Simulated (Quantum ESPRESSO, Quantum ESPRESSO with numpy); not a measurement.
# SiC (4H polytype, cell built by hand): band edges, effective masses and transport, part 2 of 2

Aim: where do the bands of SiC (4H polytype, cell built by hand) have their extrema, how heavy are electrons and holes, and what Seebeck coefficient follows?

Quantum ESPRESSO 7.5; DFT PBEsol, scalar-relativistic, plane waves, GBRV ultrasoft pseudopotentials.

So far. Step 6 (Bands along a path): On this path the gap is indirect, 2.12 eV, with the valence top at Γ and the conduction bottom at M. The least direct gap is 3.25 eV. Step 7 (Effective masses): The refined gap is 2.119 eV, 114 meV under the value on the ground-state mesh, which misses an extremum.

**8. Transport from the interpolated bands (continued)**

Rigid bands, constant relaxation time; rows that the mesh does not resolve are left out; y agrees with x. Transport, by row, the first 40 of 48 rows:

```csv
T (K),"doping (cm^-3, + holes)",mu - E_VBM (eV),S x (uV/K),S z (uV/K),sigma/tau x (1/(Ω m s)),sigma/tau z (1/(Ω m s)),kappa_e/tau x (W/(m K s)),kappa_e/tau z (W/(m K s)),S² sigma/tau x (W/(m K² s)),S² sigma/tau z (W/(m K² s)),"R_H, B along z (cm³/C)",Lorenz number (1e-8 V²/K²),conductivity mass (m_e),minority/majority carriers,mean S with tau ~ 1/DOS (uV/K)
300,-1.00e21,2.424,-47.8,-31.1,7.60e19,4.33e19,5.46e14,2.91e14,1.73e11,4.20e10,-0.00465,2.36,0.433,1.90e-42,-18.7
300,-3.00e20,2.287,-89.5,-67.8,2.22e19,1.72e19,1.58e14,1.19e14,1.78e11,7.91e10,-0.0164,2.36,0.412,1.30e-39,-35.8
300,-1.00e20,2.208,-128,-104.1,7.17e18,7.05e18,5.49e13,4.73e13,1.18e11,7.63e10,-0.0522,2.45,0.395,7.90e-38,-53.7
300,-3.00e19,2.15,-193.2,-174.7,2.18e18,2.39e18,1.56e13,1.44e13,8.13e10,7.29e10,-0.178,2.25,0.376,2.60e-36,-124.9
300,-1.00e19,2.112,-274.6,-257.9,7.35e17,8.31e17,5.00e12,4.74e12,5.54e10,5.53e10,-0.537,2.14,0.367,3.30e-35,-207
300,-3.00e18,2.077,-373.4,-357.4,2.22e17,2.54e17,1.48e12,1.41e12,3.09e10,3.24e10,-1.79,2.09,0.364,4.20e-34,-305.5
300,-1.00e18,2.047,-466.6,-450.8,7.40e16,8.49e16,4.90e11,4.70e11,1.61e10,1.73e10,-5.38,2.07,0.363,4.00e-33,-398.6
300,-1.00e17,1.988,-664.4,-648.7,7.40e15,8.51e15,4.89e10,4.69e10,3.27e9,3.58e9,-53.8,2.07,0.363,4.00e-31,-596.3
300,1.00e17,0.1783,808.8,817,2.14e15,1.98e15,1.19e10,1.32e10,1.40e9,1.32e9,74.6,1.97,1.35,4.10e-31,771.3
300,1.00e18,0.1187,610.4,618.7,2.14e16,1.98e16,1.19e11,1.32e11,7.99e9,7.56e9,7.46,1.97,1.35,4.00e-33,573
300,3.00e18,0.0901,515.8,524.3,6.44e16,5.93e16,3.57e11,3.97e11,1.71e10,1.63e10,2.48,1.97,1.35,4.50e-34,478.5
300,1.00e19,0.0582,412.3,421.5,2.15e17,1.98e17,1.20e12,1.33e12,3.66e10,3.52e10,0.74,1.97,1.34,3.90e-35,375.5
300,3.00e19,0.0277,318.3,329.5,6.52e17,5.98e17,3.65e12,4.01e12,6.61e10,6.49e10,0.242,1.98,1.33,4.00e-36,283
300,1.00e20,-0.0109,217.6,233.6,2.23e18,2.06e18,1.29e13,1.37e13,1.06e11,1.12e11,0.0689,2.02,1.3,2.70e-37,186.1
300,3.00e20,-0.0601,133.3,152.8,7.00e18,6.94e18,4.32e13,4.44e13,1.24e11,1.62e11,0.0205,2.08,1.21,1.30e-38,106.9
300,1.00e21,-0.1547,68.3,69.9,2.37e19,2.82e19,1.65e14,1.76e14,1.11e11,1.38e11,0.00564,2.23,1.12,1.00e-40,43.5
600,-1.00e21,2.412,-92.9,-56.5,7.52e19,3.97e19,1.03e15,4.49e14,6.49e11,1.27e11,-0.00464,2.19,0.445,1.40e-21,-40.6
600,-3.00e20,2.264,-156.4,-120.7,2.24e19,1.58e19,3.07e14,1.84e14,5.47e11,2.31e11,-0.0161,2.2,0.419,8.20e-20,-75.6
600,-1.00e20,2.172,-225.3,-186.6,7.35e18,6.10e18,1.06e14,7.08e13,3.73e11,2.12e11,-0.05,2.27,0.407,1.50e-18,-126.9
600,-3.00e19,2.095,-314.1,-275.4,2.20e18,1.97e18,3.23e13,2.23e13,2.17e11,1.49e11,-0.169,2.28,0.399,2.20e-17,-212.2
600,-1.00e19,2.033,-403.6,-365.2,7.33e17,6.72e17,1.08e13,7.54e12,1.19e11,8.96e10,-0.511,2.27,0.395,2.20e-16,-301.3
600,-3.00e18,1.968,-505.4,-467.1,2.20e17,2.03e17,3.25e12,2.27e12,5.62e10,4.44e10,-1.71,2.27,0.394,2.50e-15,-403
600,-1.00e18,1.911,-599.5,-561.3,7.33e16,6.80e16,1.08e12,7.58e11,2.64e10,2.14e10,-5.12,2.27,0.394,2.30e-14,-497.1
600,-1.00e17,1.792,-797.7,-759.5,7.33e15,6.80e15,1.08e11,7.58e10,4.67e9,3.92e9,-51.2,2.27,0.394,2.30e-12,-695.2
600,1.00e17,0.4063,892.6,903.1,2.30e15,2.36e15,2.60e10,2.46e10,1.83e9,1.92e9,63,1.83,1.21,2.30e-12,851.2
600,1.00e18,0.2872,694.2,704.7,2.30e16,2.36e16,2.60e11,2.46e11,1.11e10,1.17e10,6.3,1.83,1.21,2.30e-14,652.8
600,3.00e18,0.2303,599.5,610.1,6.91e16,7.08e16,7.80e11,7.38e11,2.48e10,2.64e10,2.1,1.83,1.21,2.50e-15,558.2
600,1.00e19,0.1675,495.9,506.4,2.30e17,2.36e17,2.61e12,2.46e12,5.67e10,6.06e10,0.628,1.84,1.21,2.30e-16,454.7
600,3.00e19,0.1092,401.7,412,6.92e17,7.13e17,7.86e12,7.41e12,1.12e11,1.21e11,0.208,1.84,1.21,2.40e-17,360.7
600,1.00e20,0.0416,299.6,309.1,2.32e18,2.41e18,2.67e13,2.50e13,2.08e11,2.31e11,0.0616,1.85,1.2,2.00e-18,259.1
600,3.00e20,-0.03,209.9,216.1,7.04e18,7.54e18,8.36e13,7.73e13,3.10e11,3.52e11,0.0199,1.88,1.17,1.70e-19,170.5
600,1.00e21,-0.1404,124.6,117,2.37e19,2.64e19,3.01e14,2.80e14,3.68e11,3.61e11,0.00586,1.99,1.15,5.90e-21,87.1
900,-1.00e21,2.392,-128.9,-78.8,7.42e19,3.56e19,1.41e15,5.18e14,1.23e12,2.21e11,-0.00464,2.01,0.46,1.90e-14,-65.3
900,-3.00e20,2.229,-206.9,-158.5,2.23e19,1.40e19,4.34e14,2.00e14,9.55e11,3.51e11,-0.0159,2.02,0.433,5.20e-13,-116.6
900,-1.00e20,2.117,-288.5,-238.8,7.40e18,5.19e18,1.48e14,7.45e13,6.16e11,2.96e11,-0.0486,2.06,0.423,6.50e-12,-184.9
900,-3.00e19,2.014,-385.9,-335.6,2.22e18,1.63e18,4.51e13,2.34e13,3.30e11,1.84e11,-0.163,2.08,0.418,8.30e-11,-277.6
900,-1.00e19,1.925,-478.5,-428.1,7.39e17,5.52e17,1.51e13,7.90e12,1.69e11,1.01e11,-0.491,2.09,0.417,7.80e-10,-368.9
900,-3.00e18,1.831,-581.5,-531,2.22e17,1.66e17,4.53e12,2.38e12,7.49e10,4.69e10,-1.64,2.09,0.416,8.80e-9,-471.4
900,-1.00e18,1.745,-675.9,-625.5,7.38e16,5.56e16,1.51e12,7.95e11,3.37e10,2.17e10,-4.92,2.09,0.416,7.90e-8,-565.8
900,-1.00e17,1.566,-874.2,-823.8,7.38e15,5.56e15,1.51e11,7.97e10,5.64e9,3.77e9,-49.2,2.09,0.416,8.00e-6,-764
```

Mean of the diagonal. Seebeck coefficient against p-type doping:

```csv
p-type doping (cm^-3),300 K (μV/K),600 K (μV/K),900 K (μV/K)
1.0e17,812,896,944
1.0e18,613,698,746
3.0e18,519,603,651
1.0e19,415,499,547
3.0e19,322,405,453
1.0e20,223,303,350
3.0e20,140,212,257
1.0e21,68.9,122,162
```

The density of states has structure finer than the step of the table below, so its rows give means over 0.2 eV, whole bins alone (the curve runs from -1.5 to 3.6 eV). Peaks (eV: height): 3.44: 2.85.

Density of states against energy, zero at the valence-band maximum; means over each step:

```csv
energy (eV),density of states (states/eV/cell)
-1.4,3.95
-1.2,3.57
-1.0,2.77
-0.8,2.20
-0.6,1.76
-0.4,1.39
-0.2,0.904
0.0,0.208
0.2,0
0.4,0
0.6,0
0.8,0
1.0,0
1.2,0
1.4,0
1.6,0
1.8,0
2.0,0
2.2,0.133
2.4,0.503
2.6,0.912
2.8,1.02
3.0,1.11
3.2,1.50
3.4,2.44
```

Settings: bands on 18×18×6 points, 984 star functions (5 a point), sums on 120×120×33; no shift of the gap.

The thermal density-of-states mass of electrons, 0.75 mₑ, agrees with 0.75 mₑ from the curvature and the valley count.

**9. Outcome**

```
gap                                                      : 2.119 eV, indirect
valence-band maximum                                     : Γ
conduction-band minimum                                  : M
electron masses (mₑ)                                     : 0.275, 0.306, 0.556
electron valleys                                         : 3
hole masses along [100], from the top branch down (mₑ)   : 3.5, 0.31, 1.47
hole masses along [001], from the top branch down (mₑ)   : 1.61, 1.61, 0.202
Seebeck coefficient at 300 K, n-type 1e19 cm⁻³ (x, y, z) : -275, -275, -258 µV/K
Seebeck coefficient at 300 K, p-type 1e19 cm⁻³ (x, y, z) : 412, 412, 422 µV/K
```

In words: SiC (4H polytype, cell built by hand) has an indirect gap of 2.12 eV at this level, from Γ to M, with conductivity masses of 0.34 mₑ (from the curvature) for electrons and 1.4 mₑ (thermal average) for holes. The conduction valley is anisotropic: its heaviest mass is 2.0 times its lightest. The valence top is 2-fold degenerate, so holes have several branches whose masses depend on direction. At 1e20 cm⁻³ and 300 K the power factor over τ is about equal for electrons and holes. Between 1e17 and 1e18 cm⁻³ the Seebeck coefficient of holes falls by 198 µV/K, the (k/e) ln 10 = 198 µV/K a decade of a non-degenerate gas. Semilocal functionals usually give gaps that are too small, and light masses that are too light along with them. The cell was built by hand with ideal stacking and relaxed free-standing, without a substrate.

Measured cost of this study's runs, whether or not they are used above (Quantum ESPRESSO's pw.x, PBEsol, SiC, 8 atoms, cutoff 45 Ry), all on 4 MPI ranks of Arm Neoverse V2, shared host:

| run | k-mesh | dense mesh | runs | wall time |
| --- | --- | --- | --- | --- |
| SCF | 6×6×2 | – | 1 | 5.3 s |
| cell relaxation | 9×9×4 | – | 1 | 53 s |
| SCF | 9×9×4 | – | 1 | 13 s |
| states at fixed density | 18×18×6 | 18×18×6 | 1 | 42 s |
| bands at fixed density | – | – | 2 | 21 to 41 s each |

Each time is that of one step. Some steps read the files of earlier runs, which need not all be listed here.

[Launcher and loader lines and one remark on files are left out of these logs.]

[Logs are printed without paths, hosts, clocks, repeated set-up lines and the standing remarks that a program may print on its own settings, such as how far it seeks lower states.]

[Hosts, paths, dates, database ids (printed as entryN), source tags and the programs' standing remarks are cut or masked in the printed files.]
